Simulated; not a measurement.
# Quasiparticle gap of Ge3H (hydrogen-terminated (001) film, symmetric dihydride, 12 layers), part 3 of 3

How far does one-shot GW move the PBEsol gap of Ge3H (hydrogen-terminated (001) film, symmetric dihydride, 12 layers)?

PBEsol, then G0W0 on it, plane waves, PAW. Known limits of the many-body steps: finite bands, screening cutoff and k mesh; no spin-orbit coupling in G0W0.

So far. Step 2 (The PBEsol band structure): Over mesh and path the gap is 0.663 eV, direct, at k = Γ. The program's warnings for this run: xc potential rough in thin density. Step 3 (G0W0 on the 4×4×1 mesh): Over 6 of 9 irreducible mesh points the G0W0 gap is 1.097 eV, from k = Γ to k = (0.000, -0.500, 0.000). The PBEsol gap of this run on the mesh is 0.655 eV.

In doubt: masses and optical values from hybrid runs of this build are listed as unsure (in some of the runs), which bears on the screening that GW takes from such a start.

**4. Spin-orbit coupling**

This run has two-component orbitals with spin-orbit coupling.

This step: DFT, PBEsol with spin-orbit coupling, plane waves, PAW; PAW set soft_1.

File input.yaml:

```yaml
crystal:
  lattice:
    - [4.000810168, 0.0, 0.0]
    - [0.0, 4.000810168, 0.0]
    - [0.0, 0.0, 57.9]
  atoms:
    - { symbol: Ge, position: [0.0, 0.0, 0.366173649] }
    - { symbol: Ge, position: [1.0, 0.5, 0.3900647098] }
    - { symbol: Ge, position: [0.5, 0.5, 0.4144551672] }
    - { symbol: Ge, position: [0.5, 1.0, 0.4388543151] }
    - { symbol: Ge, position: [0.0, 0.0, 0.4633043648] }
    - { symbol: Ge, position: [1.0, 0.5, 0.4877660113] }
    - { symbol: Ge, position: [0.5, 0.5, 0.5122339887] }
    - { symbol: Ge, position: [0.5, 1.0, 0.5366956352] }
    - { symbol: Ge, position: [0.0, 0.0, 0.5611456849] }
    - { symbol: Ge, position: [1.0, 0.5, 0.5855448328] }
    - { symbol: Ge, position: [0.5, 0.5, 0.6099352902] }
    - { symbol: Ge, position: [0.5, 1.0, 0.633826351] }
    - { symbol: H, position: [0.3048298095, 1.0, 0.3500164872] }
    - { symbol: H, position: [0.6951701905, 1.0, 0.3500164872] }
    - { symbol: H, position: [0.1951701905, 1.0, 0.6499835128] }
    - { symbol: H, position: [0.8048298095, 0.0, 0.6499835128] }
  periodic: [true, true, false]
kpoints:
  mp_grid: { grid: [6, 6, 1] }
  band_path:
    path: [[0.0, 0.0, 0.0], [0.5, 0.0, 0.0], [0.5, 0.5, 0.0], [0.0, 0.5, 0.0]]
    npoints: 1
hamiltonian:
  xc: pbesol
  pseudopotentials: { kind: paw_fr, paw: { folder: soft_1 }, xc_functional: pbe }
scf:
  occupations: { method: fermi_dirac, width: 0.02 }
  n_extra_bands: 18
magnetization:
  noncollinear: true
  spin_orbit: true
output:
  eigenvalues: true
```

The run is started by

```console
$ dft run input.yaml --threads 3 --pin off --max-ram 92160MiB --backend cuda --events-out ev --progress --plain --runs-dir out --devices 1 --max-vram 13GiB
```

Numbers of over 12 decimals in the logs are rounded to 6 here.

Output:

```text
[...]
GPUs: using 1 of 1 available (devices: 1).
[...]
non-collinear run that drives no moment, with spin-orbit: no starting moment large enough to seed its density (crystal.atoms[].spin), no starting occupations that ask for one, no magnetisation constraint and no magnetic field, so the semilocal B_xc is pinned to zero
[...]
GPU FFT provider: cuFFT
GPU libraries: cuBLAS 13.8.2, cuFFT 12.4.0, cuSOLVER 12.3.4
Crystal: 16 atoms, lattice volume = 926.775 Å³
Basis set: ecut = 420 eV, 18137 PW (Γ)
Bands: 190, of which v1, the nominal top of the filled ones, is band 172 counted from 1 (171 counted from 0)
Symmetry: 8 space group operations + 8 with time reversal
[...]
k-points: 16 of 36
Projection manifold: j_resolved (fully-relativistic pseudo-atomic orbitals)
[...]
GPU buffer pool allocated for 291600 grid points (all kernels)
[...]
SCF iter   1: F=—  HF=-51105.674845 eV  |F-HF|=—  |Δ(HF+E_count)|=         —  Δρ=2.59e-2  dr2=5.24e0  dr2_m=0.00e0 (ungated)  ethr=3.06e-3  |M|=0.00e0 ∫|m|=0.00e0 μB  |m|>n=0.0e0 m-floor=0.0e0 τ_xc=0.0e0  β_m=0.30  ⟨swp⟩=1.8  Hψ=10525  notcnv=0
[...]
spin=Noncollinear: Resta preconditioning applied to the charge; magnetization (m_x, m_y, m_z) channels mix plain (no charge-response kernel on spin).
SCF iter   2: F=—  HF=-51104.952429 eV  |F-HF|=—  |Δ(HF+E_count)|=   7.22e-1  Δρ=1.76e-2  dr2=2.47e0  dr2_m=0.00e0 (ungated)  ethr=3.05e-3  |M|=0.00e0 ∫|m|=0.00e0 μB  |m|>n=0.0e0 m-floor=0.0e0 τ_xc=0.0e0  β_m=0.59  ⟨swp⟩=4.7  Hψ=1964  notcnv=0
[...]
SCF converged after 11 iterations
Magnetization: |M| = 0.0000 μB,  M = (+0.0000, +0.0000, +0.0000) μB
Absolute magnetization: 0.0000 μB (∫|m|)
  site 0: m = (+0.0000, +0.0000, +0.0000) μB, |m| = 0.0000 μB  (R = 0.63 Å)
  site 1: m = (+0.0000, +0.0000, +0.0000) μB, |m| = 0.0000 μB  (R = 1.00 Å)
  site 2: m = (+0.0000, +0.0000, +0.0000) μB, |m| = 0.0000 μB  (R = 1.01 Å)
  site 3: m = (+0.0000, +0.0000, +0.0000) μB, |m| = 0.0000 μB  (R = 1.01 Å)
  site 4: m = (+0.0000, +0.0000, +0.0000) μB, |m| = 0.0000 μB  (R = 1.01 Å)
  site 5: m = (+0.0000, +0.0000, +0.0000) μB, |m| = 0.0000 μB  (R = 1.01 Å)
  site 6: m = (+0.0000, +0.0000, +0.0000) μB, |m| = 0.0000 μB  (R = 1.01 Å)
  site 7: m = (+0.0000, +0.0000, +0.0000) μB, |m| = 0.0000 μB  (R = 1.01 Å)
[...]
site 12: m = (+0.0000, +0.0000, +0.0000) μB, |m| = 0.0000 μB  (R = 0.63 Å)
  site 13: m = (+0.0000, +0.0000, +0.0000) μB, |m| = 0.0000 μB  (R = 0.63 Å)
  site 14: m = (+0.0000, +0.0000, +0.0000) μB, |m| = 0.0000 μB  (R = 0.63 Å)
  site 15: m = (+0.0000, +0.0000, +0.0000) μB, |m| = 0.0000 μB  (R = 0.63 Å)
Free energy (F): -51104.391405 eV
[...]
Internal energy: -51104.391405 eV  (E = F + TS)
E sigma→0 (E₀):  -51104.391405 eV
Entropy (-TS):   -0.000000 eV (-0.000 meV/atom)
Fermi energy:    -4.016186 eV
[...]
--- Band table (eV; the first three rows and the last of 16) ---
  k-point 0: bands = [... 168 lower, -4.4659, -4.4659, -4.3071, -4.3071, -3.7232, -3.7232, -3.5247, -3.5247, ... 14 higher]
  k-point 1: bands = [... 168 lower, -4.9284, -4.9284, -4.4898, -4.4898, -3.1656, -3.1656, -3.0431, -3.0431, ... 14 higher]
  k-point 2: bands = [... 168 lower, -5.1782, -5.1782, -4.9104, -4.9104, -3.4498, -3.4498, -3.4223, -3.4223, ... 14 higher]
  k-point 15: bands = [... 168 lower, -7.2792, -7.2792, -7.2792, -7.2792, -3.1477, -3.1477, -3.1477, -3.1477, ... 14 higher]
  ° read free of the cell's end (the report's vacuum.weakly_bound_levels)
```

Run time: 18 s. Hardware: 1 × NVIDIA H100 80GB HBM3 (shared by 6 runs) with 3 threads of AMD EPYC 7R13 (Zen 3), shared host; peak memory 1.5 GiB; 31 s of CPU time.

This step gave:

```
gap                             : 0.5839 eV
valence top at                  : Γ
conduction bottom at            : Γ
least direct gap                : 0.5839 eV
cell height                     : 57.9 Å
thickness between outer atoms   : 17.37 Å
ionisation potential (top face) : 4.307 eV
electron affinity (top face)    : 3.723 eV
```

Over mesh and listed points the gap is 0.584 eV, direct, at k = Γ. PBEsol+SOC against PBEsol: 0.584 − 0.663 = −0.079 eV, with the same mesh, set of files (read in its fully relativistic form for the spin-orbit run) and cutoff, and both edges at the same k points. The spin-orbit run sees mesh and listed points alone, so its gap is an upper bound: the coupling can move an edge off these points, and the change over the zone, its sign included where it is small, is not known.

**5. The runs together**

Each gap is the least one over the points named; times are wall times on shared hosts, not benchmarks. A G0W0 time includes the run's own self-consistent start. Runs with listed points see these and the mesh alone, so an edge that moves elsewhere is missed. Rows marked * are further runs, not shown as steps, whose inputs differ from the G0W0 step on the same start in the columns given; solver thresholds can differ too.

| level | mesh | files, cutoff | bands summed, screening | points | gap (eV) | valence top | conduction bottom | least direct gap (eV) | time |
| --- | --- | --- | --- | --- | --- | --- | --- | --- | --- |
| PBEsol | 6×6×1 | soft_1 PAW, 420 eV | - | mesh and path | 0.663 | Γ | Γ | 0.663 | 19 s |
| PBEsol+SOC | 6×6×1 | soft_1 PAW, 420 eV | - | mesh and listed points | 0.584 | Γ | Γ | 0.584 | 18 s |
| G0W0@PBEsol* | 4×4×1 | soft_1 PAW, 420 eV | 638, 41 eV | 6 of 9 irreducible mesh points | 0.964 | Γ | Γ | 0.964 | 59 s |
| G0W0@PBEsol | 4×4×1 | soft_1 PAW, 420 eV | 1452, 75 eV | 6 of 9 irreducible mesh points | 1.097 | Γ | (0.000, -0.500, 0.000) | 1.122 | 2.2 min |

**6. Results**

```json
{
 "PBEsol gap over mesh and path": "0.663 eV, direct, at k = Γ",
 "G0W0@PBEsol gap over 6 of 9 irreducible mesh points": "1.097 eV, from k = Γ to k = (0.000, -0.500, 0.000)",
 "PBEsol+SOC gap over mesh and listed points": "0.584 eV",
 "GW settings": "4×4×1 mesh, 1366 empty bands, screening to 75 eV, PAW set soft_1 files",
 "known limits": "finite bands, screening cutoff and k mesh; no spin-orbit coupling in G0W0"
}
```

What this shows: Over 6 of 9 irreducible mesh points the G0W0 gap is 1.097 eV, from k = Γ to k = (0.000, -0.500, 0.000). The PBEsol gap of this run on the mesh is 0.655 eV. Other states bound it: the two that bound the G0W0 gap lie 0.714 eV apart in PBEsol, so state for state the correction is 1.097 − 0.714 = +0.383 eV, while gap against gap it is 1.097 − 0.655 = +0.442 eV. The valence state moves by −4.501 − (−4.355) = −0.146 eV and the conduction state by −3.405 − (−3.642) = +0.237 eV, on the run's own scale; how far single levels stand from their limit in bands is not shown. Both edges that PBEsol shows over mesh and path lie at k points where levels were corrected. G0W0 has the conduction bottom at another k point than that. Levels at other points were not corrected, so a lower G0W0 gap elsewhere in the zone is not ruled out. From 638 bands and 41 eV to 1452 bands and 75 eV the gap moves by 1.097 − 0.964 = +0.133 eV; bands and screening cutoff rise together, so their parts are not told apart. The states that bound the gap change along the series, so no limit is drawn and it is not known. G0W0 on other starts in this series, not shown as steps and not all at these settings: 1.392 eV on HSE06 (4×4×1, soft_1 PAW, 721 bands, 45 eV). PBEsol+SOC against PBEsol: 0.584 − 0.663 = −0.079 eV, with the same mesh, set of files (read in its fully relativistic form for the spin-orbit run) and cutoff, and both edges at the same k points. The spin-orbit run sees mesh and listed points alone, so its gap is an upper bound: the coupling can move an edge off these points, and the change over the zone, its sign included where it is small, is not known. What spin-orbit coupling does to the G0W0 levels was not computed, so no sum with the G0W0 gap is formed. For the G0W0 step: the program's warnings for this run: eigensolver not converged; metallic iterate. For the further run with 638 bands on the 4×4×1 mesh, the program warns: metallic iterate. The G0W0 runs are scalar-relativistic. No pair of G0W0 runs that differ in the mesh alone is shown (4×4×1 is a supercell whose nearest images lie 16 Å apart), so the error from the mesh is not known here. G0W0 is shown with one set of atomic data (soft_1 PAW), so the error from the files is not known here.

[Paths, hosts, dates, memory and timing lines, banners, echoed tables and standing remarks are left out of the program output.]

[Logs are printed without paths, hosts, clocks, repeated set-up lines and the standing remarks that a program may print on its own settings, such as how far it seeks lower states.]

[Runs of the session that timed out or met a known fault of the program may be left out.]

[Cells called generated may have been cut or substituted from an entry of the Crystallography Open Database or the Materials Project.]

[Hosts, paths, dates, database ids (printed as entryN), source tags and the programs' standing remarks are cut or masked in the printed files.]
